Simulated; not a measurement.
# Calculated records

### I(V) of Ru(0001) / 3.5 Å vacuum / Pt(111)

The cell holds 23 atoms: 12 Ru and 11 Pt. Its edges and angles: a = 2.706 Å, b = 2.706 Å, c = 64.834 Å, α = 90.0°, β = 90.0°, γ = 120.0°. It derives from Ru and Pt. Regions: left lead, 12 atoms (12 Ru); right lead, 11 atoms (11 Pt). Vacuum lies along c.

```
method                    : plane-wave DFT, PBE, PAW files; density and current solved under bias between two reservoirs (Landauer), atoms on ideal sites (and 1 further level or step)
program                   : unnamed code
settings of one run       : cutoff 420 eV, 8×8×1 k-mesh, Fermi-Dirac occupations, smearing width 0.1 eV, left face Ru(0001), right face Pt(111), gap 3.5 A, plane to plane
cost                      : 1 run, 11 min in all on 4 threads of Arm Neoverse V2, shared host (the runs of this entry)
notes                     : The program’s warnings: xc potential rough in thin density. Spin-orbit coupling is left out, which matters for Pt. 1 further run is left out: refused by the program, or repeats without effect or without named leads.
conductance at 0 V        : 4.6e14 S/m²
current density at -1 V   : -4.37e14 A/m²
current density at -0.5 V : -2.24e14 A/m²
current density at 0.5 V  : 2.01e14 A/m²
current density at 1 V    : 3.66e14 A/m²
voltage drop at 1 V       : 0.706 V
```

The junction passes 3.7e14 A/m² at 1 V and has a conductance of 4.6e14 S/m² at 0 V. With 0.38 G0 per surface cell the junction lies between tunnelling and contact.

[Logs are printed without paths, hosts, clocks, repeated set-up lines and the standing remarks that a program may print on its own settings, such as how far it seeks lower states.]

[Hosts, paths, dates, database ids (printed as entryN), source tags and the programs' standing remarks are cut or masked in the printed files.]
